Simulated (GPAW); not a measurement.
# Near-edge structure at the O K edge of LiTi3O4 (Cmmm), part 2 of 4

Aim: the near-edge shape at the O K edge of LiTi3O4 (Cmmm), and what the core hole does to it.

GPAW 26.7.0; X-ray absorption from dipole matrix elements to empty bands, plane-wave PAW LDA.

So far. Step 2 (Ground state of the crystal): The mesh shows no gap, so the system is treated as a metal and the core electron is put at the Fermi level (neutral cell). Step 3 (Spectrum without a core hole, O atom 4): Main maxima below 24 eV (height): 1.0 eV (1.69), 2.8 eV (1.90), 11.1 eV (2.09) and 16.4 eV (0.62). A K edge sees empty p states; the first features are O p mixed into the empty d states of the Ti neighbours, and the broad ones above probably into the cations' higher empty bands.

## Step 4: Spectrum without a core hole, O atom 5

Without a hole the spectrum is the empty density of states of the right symmetry on the absorber, weighted by matrix elements. It needs only the small cell and serves as the baseline. The data set with a hole of occupation 0 only carries the core orbital.

The absorber has 2 Ti at 2.09 Å, 2 Li at 2.10 Å and 2 Ti at 2.15 Å (distorted octahedral, site symmetry 2mm).

The input, xas.py:

```python
import numpy as np
from ase import Atoms
from ase.parallel import parprint, paropen
from gpaw import GPAW, PW, FermiDirac, Mixer, MixerDif, setup_paths
from gpaw.test import gen
setup_paths.insert(0, '.')
gen('O', name='nch1s', xcname='LDA', corehole=(1, 0, 0), write_xml=True)
from gpaw.mpi import world
world.barrier()

atoms = Atoms('Ti3O4Li',
    cell=[[3.037941, -4.169799, 0],
     [3.037941, 4.169799, 0],
     [0, 0, 2.963858]],
    scaled_positions=[[0, 0.5, 0],
     [0.5, 0, 0],
     [0, 0, 0.5],
     [0.739152, 0.260848, 0.5],
     [0.255458, 0.255458, 0],
     [0.260848, 0.739152, 0.5],
     [0.744542, 0.744542, 0],
     [0.5, 0.5, 0.5]],
    pbc=True)
atoms.calc = calc = GPAW(legacy_gpaw=True, mode=PW(500, force_complex_dtype=True), xc='LDA', setups={4: 'nch1s'},
    kpts={'size': (7, 7, 11), 'gamma': True}, occupations=FermiDirac(0.1),
    charge=0, mixer=Mixer(0.1, 5, 50), maxiter=150,
    convergence={'density': 0.0001, 'eigenstates': 1e-6}, txt='scf.txt')
energy = atoms.get_potential_energy() + calc.get_reference_energy()
ef = calc.get_fermi_level()
out = dict(energy=energy, fermi=ef, forces=atoms.get_forces().tolist())
parprint(f'all-electron energy {energy:.4f} eV, Fermi level {ef:.4f} eV')
ev = np.array([[calc.get_eigenvalues(k, s) for k in range(len(calc.get_ibz_k_points()))] for s in range(calc.get_number_of_spins())])
out['homo'], out['lumo'], out['counts'] = ev[ev < ef].max(), ev[ev > ef].min(), sorted(set((ev < ef).sum((0, 2)).tolist()))
out['filled'] = (ev[:, 0] < ef).sum(1).tolist()

from ase.units import Ha
from gpaw.xas import dipole_matrix_elements
nb = int(calc.get_number_of_electrons() / 2) + 63
top, nb = nb, nb + 8 + nb // 12
nscf = calc.fixed_density(kpts={'size': (5, 5, 8), 'gamma': True}, nbands=nb,
    convergence={'bands': top, 'eigenstates': 5e-3}, maxiter=60, txt='nscf.txt')
cell = atoms.cell.array
ops = [cell.T @ U.T @ np.linalg.inv(cell.T) for U in nscf.wfs.kd.symmetry.op_scc]
E = np.arange(-25, 34, 0.1)
fwhm = np.interp(E, [4, 25], [0.9, 3.5])
Y, X, zero, highest = 0, 0, 1e9, 1e9
for spin in range(nscf.get_number_of_spins()):
    wfs = nscf.wfs
    mine = wfs.bd.get_slice()  # this rank's bands
    A = dipole_matrix_elements(wfs.setups[4])
    eps = np.zeros((wfs.kd.nibzkpts, nb))
    d = np.zeros((3, A.shape[1], wfs.kd.nibzkpts, nb), complex)
    for kpt in wfs.kpt_u:
        if kpt.s == spin and 4 in kpt.P_ani:
            eps[kpt.k, mine] = kpt.eps_n * Ha
            d[:, :, kpt.k, mine] = (kpt.weight * wfs.nspins / 2) ** 0.5 * np.inner(A, kpt.P_ani[4])
    world.sum(eps)
    world.sum(d)
    T = np.einsum('amkn,bmkn->abkn', d, d.conj()).real
    T = sum(np.einsum('ai,ijkn,bj->abkn', R, T, R) for R in ops) / len(ops)
    empty = eps > ef
    zero, highest = min(zero, eps[empty].min()), min(highest, eps[:, top - 1].min())
    lines = [(eps, T, empty)] if spin == 0 else lines + [(eps, T, empty)]
for eps, T, empty in lines:
    f = np.einsum('aakn->akn', T).reshape(3, -1)
    x = eps.ravel() - zero
    w = np.interp(x, E, fwhm) / 2.35482
    g = np.exp(-0.5 * ((E[:, None] - x) / w) ** 2) / (w * (2 * np.pi) ** 0.5)
    Y = Y + (f * empty.ravel()) @ g.T
    X = X + (f * ~empty.ravel()) @ g.T
out.update(E=E.round(2).tolist(), xas=Y.tolist(), xes=X.tolist(), zero=zero, valid=highest - zero, nk=len(eps), nb=nb)
for i in range(0, len(E), 10):
    parprint(f'{E[i]:7.2f}', *(f'{v:10.3e}' for v in Y[:, i]))
import json
with paropen('out.json', 'w') as f:
    json.dump(out, f)
```

Launch:

```
OMP_NUM_THREADS=1 mpirun -n 4 gpaw python xas.py
```

Numbers of over 12 decimals in the logs are rounded to 6 here.

The program printed:

```text
Input parameters:
  convergence: {density: 0.0001,
                eigenstates: 1e-06}
  kpts: {gamma: True,
         size: (7, 7, 11)}
  maxiter: 150
  mixer: {backend: pulay,
          beta: 0.1,
          method: separate,
          nmaxold: 5,
          weight: 50}
  mode: {ecut: 500.0,
         force_complex_dtype: True,
         name: pw}
  occupations: {fixmagmom: False,
                name: fermi-dirac,
[...]
*p    :     0.662075
*d    :     0.000000
--------------------------------

Diagonalizing with gridspacing h=0.050

state   all-electron     PAW
-------------------------------
2s:      -0.872866    -0.873954
2p:      -0.337925    -0.341740
*d:                    0.050276
*f:                    0.077289
-------------------------------
all-electron energy -77901.0596 eV, Fermi level 10.3381 eV
[...]
32.00  7.136e-05  1.088e-04  8.936e-05
  33.00  4.570e-05  8.233e-05  5.700e-05
[key lines of the parts left out:]
Converged after 18 iterations.
Dipole moment: (-0.000000, -0.000000, -0.000000) |e|*Ang
Free energy:    -68.034225
Fermi level: 10.33806
```

It took 63 s on 4 MPI ranks of Intel Xeon Platinum 8375C at 2.90GHz (Ice Lake), shared host; peak memory 0.36 GiB; 4.2 min of CPU time.

The O K spectrum, O atom 5, no core hole (energy from the lowest empty level; intensity scaled to a mean of 1 over the first 20 eV; polarised curves are means over the symmetry-equivalent atoms):

```
E (eV)  isotropic  ε ∥ x  ε ∥ y  ε ∥ z
  -2.0       0.00   0.00   0.00   0.00
  -1.4       0.00   0.00   0.00   0.00
  -0.8       0.02   0.02   0.01   0.02
  -0.2       0.34   0.54   0.13   0.34
   0.4       1.15   1.78   0.32   1.37
   1.0       1.34   1.76   0.50   1.76
   1.6       1.21   1.09   1.11   1.42
   2.2       1.45   1.17   1.45   1.73
   2.8       2.05   2.17   1.67   2.31
   3.4       1.38   1.05   2.43   0.67
   4.0       0.94   0.33   2.18   0.32
   4.6       0.52   0.35   0.77   0.44
   5.2       0.58   0.52   0.58   0.64
   5.8       0.81   0.61   1.14   0.69
   6.4       0.95   0.68   1.41   0.75
   7.0       0.95   0.80   1.12   0.92
   7.6       1.06   1.20   0.87   1.11
   8.2       1.28   1.67   0.91   1.27
   8.8       1.41   1.80   1.03   1.41
   9.4       1.48   1.73   1.21   1.49
  10.0       1.72   1.83   1.65   1.69
  10.6       2.00   1.97   2.02   2.02
  11.2       1.95   1.82   1.86   2.16
  11.8       1.57   1.45   1.37   1.87
  12.4       1.11   1.08   0.95   1.31
  13.0       0.75   0.80   0.66   0.79
  13.6       0.52   0.62   0.48   0.46
  14.2       0.42   0.50   0.41   0.36
  14.8       0.44   0.46   0.45   0.41
  15.4       0.52   0.49   0.54   0.53
  16.0       0.59   0.53   0.60   0.64
  16.6       0.61   0.56   0.60   0.67
  17.2       0.58   0.54   0.58   0.63
  17.8       0.53   0.49   0.55   0.54
  18.4       0.46   0.42   0.54   0.44
  19.0       0.41   0.36   0.52   0.35
  19.6       0.36   0.31   0.48   0.29
  20.2       0.33   0.28   0.44   0.26
  20.8       0.31   0.28   0.40   0.27
  21.4       0.32   0.31   0.36   0.30
  22.0       0.35   0.36   0.35   0.34
  22.6       0.38   0.42   0.34   0.39
  23.2       0.42   0.49   0.35   0.42
  23.8       0.46   0.55   0.38   0.45
  24.4       0.50   0.60   0.42   0.47
  25.0       0.54   0.65   0.48   0.50
  25.6       0.60   0.70   0.55   0.55
  26.2       0.68   0.78   0.63   0.63
  26.8       0.78   0.88   0.72   0.75
  27.4       0.92   1.01   0.82   0.92
  28.0       1.07   1.14   0.95   1.11
  28.6       1.22   1.26   1.10   1.31
  29.2       1.35   1.34   1.25   1.47
  29.8       1.42   1.34   1.36   1.54
  30.4       1.39   1.26   1.42   1.50
  31.0       1.28   1.11   1.39   1.35
  31.6       1.11   0.91   1.28   1.13
```

Main maxima below 24 eV (height): 0.8 eV (1.36), 2.8 eV (2.05), 10.8 eV (2.03) and 16.5 eV (0.61). 

The same matrix elements for filled bands give the O K emission of O atom 5 (ground-state approximation; energy from the lowest empty level, largest value 1):

```
E (eV)  emission
-24.00      0.00
-23.25      0.00
-22.50      0.00
-21.75      0.00
-21.00      0.00
-20.25      0.00
-19.50      0.00
-18.75      0.00
-18.00      0.00
-17.25      0.00
-16.50      0.00
-15.75      0.00
-15.00      0.00
-14.25      0.00
-13.50      0.00
-12.75      0.00
-12.00      0.00
-11.25      0.00
-10.50      0.00
 -9.75      0.00
 -9.00      0.03
 -8.25      0.24
 -7.50      0.42
 -6.75      0.68
 -6.00      0.95
 -5.25      0.83
 -4.50      0.20
 -3.75      0.01
 -3.00      0.00
 -2.25      0.01
 -1.50      0.03
 -0.75      0.05
  0.00      0.04
  0.75      0.00
  1.50      0.00
  2.25      0.00
  3.00      0.00
```

Emission maxima: -5.8 eV (1.00).

## Step 5: Reference energy of the supercell

The photon energy needs a difference of total energies, so the cell and mesh of the coming hole run are first run without a hole.

The input, scf.py:

```python
import numpy as np
from ase import Atoms
from ase.parallel import parprint, paropen
from gpaw import GPAW, PW, FermiDirac, Mixer, MixerDif, setup_paths
from gpaw.test import gen
setup_paths.insert(0, '.')
gen('O', name='nch1s', xcname='LDA', corehole=(1, 0, 0), write_xml=True)
from gpaw.mpi import world
world.barrier()

atoms = Atoms('Ti6O8Li2',
    cell=[[0, 0, 5.927716],
     [3.037941, -4.169799, 2.963858],
     [3.037941, 4.169799, 2.963858]],
    scaled_positions=[[0.75, 0, 0.5],
     [0.25, 0, 0.5],
     [0.75, 0.5, 0],
     [0.25, 0.5, 0],
     [0.25, 0, 0],
     [0.75, 0, 0],
     [0.75, 0.739152, 0.260848],
     [0.25, 0.739152, 0.260848],
     [0.744542, 0.255458, 0.255458],
     [0.244542, 0.255458, 0.255458],
     [0.75, 0.260848, 0.739152],
     [0.25, 0.260848, 0.739152],
     [0.255458, 0.744542, 0.744542],
     [0.755458, 0.744542, 0.744542],
     [0.75, 0.5, 0.5],
     [0.25, 0.5, 0.5]],
    pbc=True)
atoms.calc = calc = GPAW(legacy_gpaw=True, mode=PW(500, force_complex_dtype=True), xc='LDA', setups={6: 'nch1s'},
    kpts={'size': (4, 4, 4), 'gamma': True}, occupations=FermiDirac(0.1),
    charge=0, mixer=Mixer(0.1, 5, 50), maxiter=150,
    convergence={'density': 0.0001, 'eigenstates': 1e-6}, txt='scf.txt')
energy = atoms.get_potential_energy() + calc.get_reference_energy()
ef = calc.get_fermi_level()
out = dict(energy=energy, fermi=ef, forces=atoms.get_forces().tolist())
parprint(f'all-electron energy {energy:.4f} eV, Fermi level {ef:.4f} eV')
ev = np.array([[calc.get_eigenvalues(k, s) for k in range(len(calc.get_ibz_k_points()))] for s in range(calc.get_number_of_spins())])
out['homo'], out['lumo'], out['counts'] = ev[ev < ef].max(), ev[ev > ef].min(), sorted(set((ev < ef).sum((0, 2)).tolist()))
out['filled'] = (ev[:, 0] < ef).sum(1).tolist()
import json
with paropen('out.json', 'w') as f:
    json.dump(out, f)
```

Launch:

```
OMP_NUM_THREADS=1 mpirun -n 4 gpaw python scf.py
```

The program printed:

```text
Input parameters:
  convergence: {density: 0.0001,
                eigenstates: 1e-06}
  kpts: {gamma: True,
         size: (4, 4, 4)}
  maxiter: 150
  mixer: {backend: pulay,
          beta: 0.1,
          method: separate,
          nmaxold: 5,
          weight: 50}
  mode: {ecut: 500.0,
         force_complex_dtype: True,
         name: pw}
  occupations: {fixmagmom: False,
                name: fermi-dirac,
[...]
2s(2) :    -0.872866     1.079797
*s    :     0.127134
2p(4) :    -0.337925     0.876472
*p    :     0.662075
*d    :     0.000000
--------------------------------

Diagonalizing with gridspacing h=0.050

state   all-electron     PAW
-------------------------------
2s:      -0.872866    -0.873954
2p:      -0.337925    -0.341740
*d:                    0.050276
*f:                    0.077289
-------------------------------
all-electron energy -155802.1360 eV, Fermi level 10.3315 eV
[key lines of the parts left out:]
Converged after 20 iterations.
Dipole moment: (-0.000000, -0.000000, -0.000000) |e|*Ang
Free energy:   -136.082514
Fermi level: 10.33146
```

Elapsed: 52 s, on 4 MPI ranks; peak memory 0.35 GiB.

Reference energy: -155802.136 eV with the cores included.

(Part 2 of 4 ends here.)

[Banner, clock and machine lines of the logs are left out without a mark of their own.]

[Logs are printed without paths, hosts, clocks, repeated set-up lines and the standing remarks that a program may print on its own settings, such as how far it seeks lower states.]

[Hosts, paths, dates, database ids (printed as entryN), source tags and the programs' standing remarks are cut or masked in the printed files.]

[Lists of maxima count a maximum above −3 eV only where it reaches 4 % of the highest in the window and stands out from its surroundings by 2 % of it (1.5 % where it reaches 55 %); shoulders and weaker maxima are passed over, and of the rest the first, up to two pre-edge ones and the few strongest are named.]
